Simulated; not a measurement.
**Scatterers in a linear Ti chain**

Aim: how strongly do single defects scatter electrons in this chain?

Method: DFT PBEsol, plane waves, PAW; relaxation of a chain's period, in the first sound run; inputs show where later runs differ.

### 1. Set-up

The cell holds 1 atom: 1 Ti. Its edges and angles: a = 7.500 Å, b = 7.500 Å, c = 2.976 Å, α = 90.0°, β = 90.0°, γ = 90.0°. Vacuum lies along a and b. The structure's axis is c.

### 2. Relaxation of atoms and period

Band widths follow the bond lengths, so the chain is relaxed first. The atoms and the third cell vector are free; the box across stays fixed as vacuum. Moments are seeded so that a magnetic state can form if it lies lower. A Fermi-Dirac smearing is set since the result may be a metal. The pressure printed is a third of the stress's trace over the whole box, vacuum included; only the stress along the axis is relaxed.

Input file input.yaml:

```yaml
crystal:
  lattice:
    - [7.5, 0.0, 0.0]
    - [0.0, 7.5, 0.0]
    - [0.0, 0.0, 2.976]
  atoms:
    - { symbol: Ti, position: [0.5, 0.5, 0.0], spin: 2.0 }
magnetization:
  spin_polarized: true
kpoints:
  mp_grid: { grid: [1, 1, 27] }
scf:
  occupations: { method: fermi_dirac, width: 0.05 }
hamiltonian:
  xc: pbesol
relax:
  cell: { fix: [a, b, alpha, beta, gamma] }
  max_steps: 60
```

Launch:

```
> dft run input.yaml --threads 4 --pin off --max-ram 8192MiB --backend cpu --events-out ev --progress --plain --runs-dir out
```

Numbers of over 12 decimals in the logs are rounded to 6 here.

The program printed:

```text
Engine: dft, x86_64-unknown-linux-gnu
Pseudopotentials: kind: paw
Pseudopotential: Ti, paw, valence charge 12, recommended cutoff 420 eV (normal), Ti.paw
Functional definition: PBEsol
  exchange = pbesol_x
  correlation = pbesol_c
Crystal: 1 atoms, lattice volume = 167.400 Å³
Basis set: ecut = 420 eV, 3265 PW (Γ), exchange–correlation on 108×108×40 points (8 copies of the dense FFT grid, shifted against one another)
Bands: 11, of which v1, the nominal top of the filled ones, is band 6 counted from 1 (5 counted from 0)
Symmetry: 16 space group operations
Space group: P4/mmm (ITA 123), of the structure as read, at distance tolerance 5.5e-5 Å
Magnetic group: BNS 123.339 (UNI 999), of the structure as read, at distance tolerance 5.5e-5 Å
k-points: 14 of 27
Non-local potential: Ti, projectors of the file, l = 0: 3, l = 1: 2, l = 2: 3, l = 3: 1
PAW form: soft (Blöchl's): semilocal exchange-correlation on the pseudo side does not see the compensation charge
PAW frozen core: Ti, regenerated for the run's functional, and the local potential with it (the file was generated under x = pbe(κ = 0.804, μ = 0.219515), c = pbe(β = 0.066725))
PAW one-centre angular grid: Ti, 590 points (default); XC on 64 Gauss nodes
Initial density: superposition of atomic densities (neutral atoms: chi_scale 0, normalization atom)
Starting moments: Σ|m| = 2 μB on 1 of 1 site
Initial wavefunctions: pseudopotential atomic-orbital guess
Functional: x = pbesol(κ = 0.804, μ = 0.123457), c = pbesol(β = 0.046)
SCF iter   1: F=—  HF=-2469.392763 eV  |F-HF|=—  |Δ(HF+E_count)|=         —  Δρ=1.24e-2 (↑1.24e-2 ↓5.85e-3)  dr2=9.32e-1  dr2_m=5.08e-2  M=2.585 μB ∫|m|=2.585 μB  β_m=0.30  ethr=3.10e-3  ⟨swp⟩=5.3  Hψ=1779  notcnv=0
Mixer restart at iter 1: flushing history
preconditioner: auto → LDOS  [metal: Δε(μ)=0.028 eV  Ē_g=2.254 eV  σ=0.050 eV  W_gap=0.14  n_scr=12 (ndim 8)  ℏωp=5.7 eV  f_vac=0.556  D(μ)=4.91/eV (n_scr^D=30)]
spin=Collinear: LDOS preconditioning applied to the charge; magnetization (m = ρ↑ − ρ↓) channel mixes plain (no charge-response kernel on spin).
SCF iter   2: F=—  HF=-2469.487630 eV  |F-HF|=—  |Δ(HF+E_count)|=   9.49e-2  Δρ=8.04e-3 (↑8.04e-3 ↓4.03e-3)  dr2=4.11e-1  dr2_m=2.60e-2  M=2.671 μB ∫|m|=2.671 μB  β_m=0.57  ethr=3.10e-3  ⟨swp⟩=2.0  Hψ=632  notcnv=0  defer=2
SCF iter   3: F=—  HF=-2469.675558 eV  |F-HF|=—  |Δ(HF+E_count)|=   1.88e-1  Δρ=2.04e-3 (↑2.04e-3 ↓1.32e-3)  dr2=8.48e-3  dr2_m=1.78e-3  M=2.847 μB ∫|m|=2.847 μB  β_m=0.77  ethr=3.10e-3  ⟨swp⟩=2.3  Hψ=578  notcnv=0  defer=1
SCF iter   4: F=—  HF=-2469.702183 eV  |F-HF|=—  |Δ(HF+E_count)|=         —  Δρ=5.59e-4 (↑5.59e-4 ↓4.15e-4)  dr2=7.36e-4  dr2_m=1.52e-4  M=2.894 μB ∫|m|=2.894 μB  β_m=0.77  ethr=7.06e-5  ⟨swp⟩=2.6  Hψ=649  notcnv=0  defer=1
Mixer restart at iter 4: flushing history
SCF iter   5: F=—  HF=-2469.703230 eV  |F-HF|=—  |Δ(HF+E_count)|=   1.05e-3  Δρ=3.66e-4 (↑3.66e-4 ↓1.74e-4)  dr2=1.93e-4  dr2_m=6.36e-5  M=2.899 μB ∫|m|=2.899 μB  β_m=0.88  ethr=6.13e-6  ⟨swp⟩=2.7  Hψ=509  notcnv=0  defer=1
SCF iter   6: F=—  HF=-2469.703638 eV  |F-HF|=—  |Δ(HF+E_count)|=   4.08e-4  Δρ=2.41e-4 (↑2.41e-4 ↓5.96e-5)  dr2=3.46e-5  dr2_m=2.68e-5  M=2.900 μB ∫|m|=2.900 μB  β_m=0.94  ethr=1.61e-6  ⟨swp⟩=2.6  Hψ=484  notcnv=0  defer=1
SCF iter   7: F=—  HF=-2469.703707 eV  |F-HF|=—  |Δ(HF+E_count)|=   6.92e-5  Δρ=1.78e-4 (↑1.78e-4 ↓2.60e-5)  dr2=1.53e-5  dr2_m=1.28e-5  M=2.900 μB ∫|m|=2.900 μB  β_m=0.97  ethr=2.88e-7  ⟨swp⟩=2.0  Hψ=466  notcnv=0  defer=1
SCF iter   8: F=—  HF=-2469.703766 eV  |F-HF|=—  |Δ(HF+E_count)|=   5.84e-5  Δρ=1.26e-4 (↑1.26e-4 ↓2.21e-5)  dr2=1.01e-5  dr2_m=6.57e-6  M=2.900 μB ∫|m|=2.900 μB  β_m=0.47  ethr=1.28e-7  ⟨swp⟩=2.0  Hψ=510  notcnv=0  defer=1
SCF iter   9: F=—  HF=-2469.703804 eV  |F-HF|=—  |Δ(HF+E_count)|=   3.83e-5  Δρ=9.04e-5 (↑9.04e-5 ↓8.28e-6)  dr2=3.47e-6  dr2_m=3.37e-6  M=2.900 μB ∫|m|=2.900 μB  β_m=0.64  ethr=8.39e-8  ⟨swp⟩=2.0  Hψ=496  notcnv=0  defer=1
SCF iter  10: F=—  HF=-2469.703838 eV  |F-HF|=—  |Δ(HF+E_count)|=   3.40e-5  Δρ=3.80e-5 (↑3.80e-5 ↓6.91e-6)  dr2=8.88e-7  dr2_m=5.78e-7  M=2.899 μB ∫|m|=2.899 μB  β_m=0.87  ethr=2.89e-8  ⟨swp⟩=2.6  Hψ=573  notcnv=0  defer=1
SCF iter  11: F=—  HF=-2469.703846 eV  |F-HF|=—  |Δ(HF+E_count)|=   7.89e-6  Δρ=8.22e-6 (↑8.22e-6 ↓2.48e-6)  dr2=4.56e-8  dr2_m=3.52e-8  M=2.899 μB ∫|m|=2.899 μB  β_m=0.93  ethr=7.40e-9  ⟨swp⟩=3.2  Hψ=611  notcnv=0  defer=1
SCF iter  12: F=-2469.703846 eV  HF=-2469.703846 eV  |F-HF|=6.53e-9  |Δ(HF+E_count)|=   2.73e-7  Δρ=2.74e-6 (↑2.74e-6 ↓8.84e-7)  dr2=1.41e-8  dr2_m=1.82e-9  M=2.899 μB ∫|m|=2.899 μB  ethr=3.80e-10  ⟨swp⟩=2.0  Hψ=1201  notcnv=0
SCF 1 converged in 12 iterations: F = -2469.703846 eV  dr2 = 1.41e-8
  greatest PAW one-centre occupation: 0.999 electrons in one spin orbital (limit 2), on the Ti atom at site 0 (counted from 0), in its partial waves of l = 0
relax step   1: F+E_penalty+E_count = -2469.70384616 eV  Δ(F+E_penalty+E_count) = +0.000e0 eV  max|allowed force component| = 0.000e0 eV/Å  Δτ_max = 0.0000 Å  P = -1.035 GPa  Ω = 167.400 Å³  fix = [a, b, alpha, beta, gamma]  reactions: a -0.299, b -0.299 GPa  (12 SCF iters, dr2 threshold 1.00e-7 eV, accepted)
Crystal: 1 atoms, lattice volume = 160.331 Å³
Basis set: ecut = 420 eV, 3145 PW (Γ), exchange–correlation on 108×108×40 points (8 copies of the dense FFT grid, shifted against one another)
Initial density: handed on by an earlier stage of this run
Starting moments: Σ|m| = 2 μB on 1 of 1 site; this step starts from the density that it was given
Initial wavefunctions: those handed on with the density
iter 1 solved again at ethr=5.25e-5 eV; its pass at ethr=3.10e-3 eV (dr2=6.30e-3 eV) is discarded
SCF iter   1: F=—  HF=-2469.802969 eV  |F-HF|=—  |Δ(HF+E_count)|=         —  Δρ=1.97e-3 (↑1.97e-3 ↓6.85e-4)  dr2=6.93e-3  dr2_m=1.75e-3  M=2.893 μB ∫|m|=2.893 μB  β_m=0.30  ethr=5.25e-5  ⟨swp⟩=1.4  Hψ=2217  notcnv=0
preconditioner: auto → LDOS  [metal: Δε(μ)=0.055 eV  Ē_g=2.610 eV  σ=0.050 eV  W_gap=0.25  n_scr=12 (ndim 8)  ℏωp=5.9 eV  f_vac=0.583  D(μ)=3.78/eV (n_scr^D=20)]
spin=Collinear: LDOS preconditioning applied to the charge; magnetization (m = ρ↑ − ρ↓) channel mixes plain (no charge-response kernel on spin).
SCF iter   2: F=—  HF=-2469.803769 eV  |F-HF|=—  |Δ(HF+E_count)|=   8.00e-4  Δρ=1.50e-3 (↑1.50e-3 ↓4.41e-4)  dr2=3.49e-3  dr2_m=9.60e-4  M=2.899 μB ∫|m|=2.899 μB  β_m=0.65  ethr=5.25e-5  ⟨swp⟩=1.1  Hψ=311  notcnv=0
[...]
SCF iter   3: F=—  HF=-2469.889564 eV  |F-HF|=—  |Δ(HF+E_count)|=   3.05e-3  Δρ=4.33e-4 (↑4.33e-4 ↓3.14e-4)  dr2=1.89e-4  dr2_m=1.25e-4  M=3.001 μB ∫|m|=3.001 μB  β_m=0.81  ethr=4.36e-5  ⟨swp⟩=2.0  Hψ=469  notcnv=0
SCF iter   4: F=—  HF=-2469.890329 eV  |F-HF|=—  |Δ(HF+E_count)|=   7.65e-4  Δρ=1.35e-4 (↑1.35e-4 ↓7.64e-5)  dr2=1.96e-5  dr2_m=9.13e-6  M=3.014 μB ∫|m|=3.014 μB  β_m=0.83  ethr=1.58e-6  ⟨swp⟩=2.6  Hψ=524  notcnv=0
SCF iter   5: F=—  HF=-2469.890403 eV  |F-HF|=—  |Δ(HF+E_count)|=   7.38e-5  Δρ=3.32e-5 (↑3.32e-5 ↓2.74e-5)  dr2=8.43e-7  dr2_m=1.11e-6  M=3.019 μB ∫|m|=3.019 μB  β_m=0.92  ethr=1.64e-7  ⟨swp⟩=2.2  Hψ=459  notcnv=0
SCF iter   6: F=—  HF=-2469.890406 eV  |F-HF|=—  |Δ(HF+E_count)|=   2.90e-6  Δρ=1.28e-5 (↑1.28e-5 ↓1.00e-5)  dr2=2.69e-7  dr2_m=1.44e-7  M=3.019 μB ∫|m|=3.019 μB  β_m=0.96  ethr=7.03e-9  ⟨swp⟩=2.4  Hψ=450  notcnv=0
SCF iter   7: F=-2469.890406 eV  HF=-2469.890406 eV  |F-HF|=5.63e-9  |Δ(HF+E_count)|=   3.62e-7  Δρ=2.50e-6 (↑2.50e-6 ↓8.72e-7)  dr2=1.43e-8  dr2_m=1.94e-9  M=3.019 μB ∫|m|=3.019 μB  ethr=8.33e-10  ⟨swp⟩=2.8  Hψ=1129  notcnv=0
SCF 3 converged in 7 iterations: F = -2469.890406 eV  dr2 = 1.43e-8
relax step   3: F+E_penalty+E_count = -2469.89040648 eV  Δ(F+E_penalty+E_count) = -8.483e-2 eV  max|allowed force component| = 0.000e0 eV/Å  Δτ_max = 0.0000 Å  P = -0.586 GPa  Ω = 152.170 Å³  energy of the carried Pulay correction = +8.063e-5 eV  fix = [a, b, alpha, beta, gamma]  reactions: a -0.274, b -0.274 GPa  (7 SCF iters, dr2 threshold 1.00e-7 eV, accepted)
[...]
relax step   4: F+E_penalty+E_count = -2469.91549763 eV  Δ(F+E_penalty+E_count) = -2.509e-2 eV  max|allowed force component| = 0.000e0 eV/Å  Δτ_max = 0.0000 Å  P = -0.052 GPa  Ω = 144.009 Å³  energy of the carried Pulay correction = +1.274e-4 eV  fix = [a, b, alpha, beta, gamma]  reactions: a -0.274, b -0.274 GPa  (7 SCF iters, dr2 threshold 1.00e-7 eV, accepted)
[...]
relax step   5: F+E_penalty+E_count = -2469.91741189 eV  Δ(F+E_penalty+E_count) = -1.914e-3 eV  max|allowed force component| = 0.000e0 eV/Å  Δτ_max = 0.0000 Å  P = -0.166 GPa  Ω = 145.425 Å³  energy of the carried Pulay correction = +1.191e-4 eV  fix = [a, b, alpha, beta, gamma]  reactions: a -0.273, b -0.273 GPa  (6 SCF iters, dr2 threshold 1.00e-7 eV, accepted)
Basis set: ecut = 420 eV, 2857 PW (Γ), exchange–correlation on 108×108×36 points (8 copies of the dense FFT grid, shifted against one another)
Initial wavefunctions: pseudopotential atomic-orbital guess (no wavefunctions were taken with the density)
iter 1 solved again at ethr=1.28e-7 eV; its pass at ethr=3.10e-3 eV (dr2=1.54e-5 eV) is discarded
SCF iter   1: F=—  HF=-2469.917160 eV  |F-HF|=—  |Δ(HF+E_count)|=         —  Δρ=2.92e-5 (↑2.81e-5 ↓2.92e-5)  dr2=9.93e-7  dr2_m=1.22e-7  M=3.036 μB ∫|m|=3.036 μB  β_m=0.65  ethr=1.28e-7  ⟨swp⟩=2.9  Hψ=2725  notcnv=0
preconditioner: auto → LDOS  [metal: Δε(μ)=0.075 eV  Ē_g=2.976 eV  σ=0.050 eV  W_gap=0.35  n_scr=8 (ndim 8)  ℏωp=6.2 eV  f_vac=0.591  D(μ)=2.09/eV (n_scr^D=8)]
spin=Collinear: LDOS preconditioning applied to the charge; magnetization (m = ρ↑ − ρ↓) channel mixes plain (no charge-response kernel on spin).
SCF iter   2: F=—  HF=-2469.917160 eV  |F-HF|=—  |Δ(HF+E_count)|=   1.54e-7  Δρ=1.54e-5 (↑1.54e-5 ↓1.11e-5)  dr2=6.77e-7  dr2_m=2.93e-8  M=3.036 μB ∫|m|=3.036 μB  β_m=0.50  ethr=8.28e-9  ⟨swp⟩=2.3  Hψ=483  notcnv=0
SCF iter   3: F=—  HF=-2469.917160 eV  |F-HF|=—  |Δ(HF+E_count)|=   9.66e-8  Δρ=6.61e-6 (↑5.74e-6 ↓6.61e-6)  dr2=1.49e-7  dr2_m=4.05e-9  M=3.036 μB ∫|m|=3.036 μB  β_m=0.68  ethr=5.64e-9  ⟨swp⟩=1.4  Hψ=332  notcnv=0
SCF iter   4: F=—  HF=-2469.917160 eV  |F-HF|=—  |Δ(HF+E_count)|=   4.50e-8  Δρ=2.58e-6 (↑2.23e-6 ↓2.58e-6)  dr2=2.09e-8  dr2_m=7.06e-10  M=3.036 μB ∫|m|=3.036 μB  β_m=0.84  ethr=1.24e-9  ⟨swp⟩=1.8  Hψ=356  notcnv=0
SCF iter   5: F=—  HF=-2469.917160 eV  |F-HF|=—  |Δ(HF+E_count)|=   1.00e-8  Δρ=5.70e-7 (↑5.40e-7 ↓5.70e-7)  dr2=8.17e-10  dr2_m=9.30e-11  M=3.036 μB ∫|m|=3.036 μB  β_m=0.92  ethr=1.74e-10  ⟨swp⟩=1.8  Hψ=371  notcnv=0
SCF iter   6: F=—  HF=-2469.917160 eV  |F-HF|=—  |Δ(HF+E_count)|=  7.91e-10  Δρ=1.43e-7 (↑1.43e-7 ↓1.18e-7)  dr2=1.10e-10  dr2_m=2.26e-12  M=3.036 μB ∫|m|=3.036 μB  β_m=0.82  ethr=6.81e-12  ⟨swp⟩=2.5  Hψ=437  notcnv=0
SCF iter   7: F=—  HF=-2469.917160 eV  |F-HF|=—  |Δ(HF+E_count)|=  4.55e-12  Δρ=2.03e-8 (↑2.03e-8 ↓1.99e-8)  dr2=9.85e-13  dr2_m=3.94e-13  M=3.036 μB ∫|m|=3.036 μB  β_m=0.91  ethr=1.00e-12  ⟨swp⟩=1.8  Hψ=370  notcnv=0
SCF iter   8: F=-2469.917160 eV  HF=-2469.917160 eV  |F-HF|=9.09e-13  |Δ(HF+E_count)|=  3.18e-12  Δρ=5.78e-9 (↑5.78e-9 ↓5.60e-9)  dr2=5.23e-14  dr2_m=2.91e-14  M=3.036 μB ∫|m|=3.036 μB  ethr=1.00e-12  ⟨swp⟩=3.6  Hψ=1066  notcnv=0
SCF 6 converged in 8 iterations: F = -2469.917160 eV  dr2 = 5.23e-14
relax step   6: F+E_penalty+E_count = -2469.91715995 eV  Δ(F+E_penalty+E_count) = +2.519e-4 eV  max|allowed force component| = 0.000e0 eV/Å  Δτ_max = 0.0000 Å  P = -0.165 GPa  Ω = 145.425 Å³  fix = [a, b, alpha, beta, gamma]  reactions: a -0.272, b -0.272 GPa  stress off target by 4.92e-2 GPa on what of the cell is left free  SCF on the basis re-selected at this cell (its energy is not comparable with the rows above)  (8 SCF iters)
basis re-selected at this cell: Δ(F+E_penalty+E_count) = +2.519e-4 eV, ΔP = +0.001 GPa vs the last step (what re-selecting the basis moved, of the pressure what is left beyond the Pulay correction that the steps carried, after the strain that the cell walked since its last selection, with what the two solves' SCF thresholds leave and, on support functions, any second-order correction that the steps lacked; it is no measure of the basis error at this ecutwfc). The dense FFT grid was sized anew with the basis: this SCF ran on 54×54×18 points, the steps before it on 54×54×20, so part of this shift can come from that change (see relax.cell in the input reference). [rest of the remark cut]
SCF converged after 8 iterations
Magnetization: 3.0360 μB (7.5180 up, 4.4820 down)
Absolute magnetization: 3.0360 μB (∫|ρ↑−ρ↓|, with the PAW one-centre terms)
Spin contamination: 0.0018 ħ² per cell (⟨S²⟩ above its minimum at these occupations)
Per-site moments (μB) at R_I (Å): [(1.909715, 1.066452)]
Free energy (F): -2469.917160 eV
Harris-Foulkes:  -2469.917160 eV  (|F-HF|=9.09e-13)
Internal energy: -2469.899203 eV  (E = F + TS)
E sigma→0 (E₀):  -2469.908181 eV
Entropy (-TS):   -0.017957 eV (-17.957 meV/atom)
Fermi energy:    -1.283393 eV
--- Per-component energies (eV) ---
  E_band       = -330.669415
  E_kinetic    = 271.359093
  E_local      = -2371.138226  (includes V_loc(G=0)·N_el)
  E_nonlocal   = 15.482088
  E_hartree    = 1022.650671
  E_xc         = -92.981731
  E_vxc        = -116.604549  (∫ρ·V_xc dr)
  E_paw        = -1025.538514  (= ΣΔE_a)
  E_vpaw       = -175.069279  (= ΣTr[D̂ρ^β])
  E_aug_tail   = 0.000114  (compensation charges beyond the density's cutoff)
  E_ewald      = -289.872084
  E_core_change = 0.139384  (= ΣΔE_core)
  E_smearing   = -0.017957  (= −TS)
  E_closure    = -0.000000  (closes the sum)
  Σ components = -2469.917160   (vs F -2469.917160, Δ=0.00e0)
--- Forces (eV/Å), atoms counted from 1 ---
  atom   1  Ti     0.00000000     0.00000000     0.00000000
  max |Σ_I F_I| component: 8.84e-29 eV/Å
--- Stress (GPa, compression-positive) ---
       -0.272162       0.000000       0.000000
        0.000000      -0.272162       0.000000
        0.000000       0.000000       0.049243
  P = ⅓ Tr σ = -0.1650 GPa (-1.650 kbar)
--- Relaxed structure (5 steps of the walk, 5 accepted, 1 SCFs on fresh bases) ---
  F+E_penalty+E_count = -2469.91715995 eV   max|allowed force component| = 0.000e0 eV/Å   (the final SCF, on the basis selected at the relaxed cell)
  cell:  # Å, volume = 145.4253 Å³
    - [7.5, 0.0, 0.0]
    - [0.0, 7.5, 0.0]
    - [0.0, 0.0, 2.585338]
  atoms:
    - { symbol: Ti, position: [0.5, 0.5, 0.0] }
```

Wall time 3.2 s (4 threads of AMD EPYC 9R45, shared host); peak memory 0.49 GiB; 9.2 s of CPU time.

Relaxation path:

| step | energy less that of the first step (eV) | largest force component (eV/Å) | pressure (GPa) | volume (Å³) |
| --- | --- | --- | --- | --- |
| 1 | 0.0000 | 0.0000 | -1.03 | 167.40 |
| 2 | -0.1017 | 0.0000 | -0.87 | 160.33 |
| 3 | -0.1866 | 0.0000 | -0.59 | 152.17 |
| 4 | -0.2117 | 0.0000 | -0.05 | 144.01 |
| 5 | -0.2136 | 0.0000 | -0.17 | 145.43 |
| 6* | -0.2133 | 0.0000 | -0.17 | 145.43 |

Relaxation steps marked * repeat the geometry before them on a plane-wave basis chosen anew for their cell, so energy and pressure can jump there.

| cell as run | before | after | change |
| --- | --- | --- | --- |
| c (Å) | 2.976 | 2.585 | -13.1 % |

Final coordinates:

```xyz
1
Lattice="7.5000 0.0000 0.0000 0.0000 7.5000 0.0000 0.0000 0.0000 2.5853" Properties=species:S:1:pos:R:3
Ti    3.7500    3.7500    0.0000
```

This step gave:

| Property | Result |
| --- | --- |
| energy at zero smearing | -2469.9082 eV |
| total moment | 3.036 μB |
| absolute moment | 3.036 μB |
| cell length along the wire | 2.585 Å |

Site moment by atom:

| atom | site moment (μB) |
| --- | --- |
| Ti1 | 1.91 |

The cell's length comes to 2.585 Å with an absolute moment of 3.04 μB a cell. That is -13 % against the start, more than a small adjustment.

The cell shrank by 13.1 % in its periodic edges.

(Continued in part 2 of 7.)

[Logs are printed without paths, hosts, clocks, repeated set-up lines and the standing remarks that a program may print on its own settings, such as how far it seeks lower states.]

[Hosts, paths, dates, database ids (printed as entryN), source tags and the programs' standing remarks are cut or masked in the printed files.]
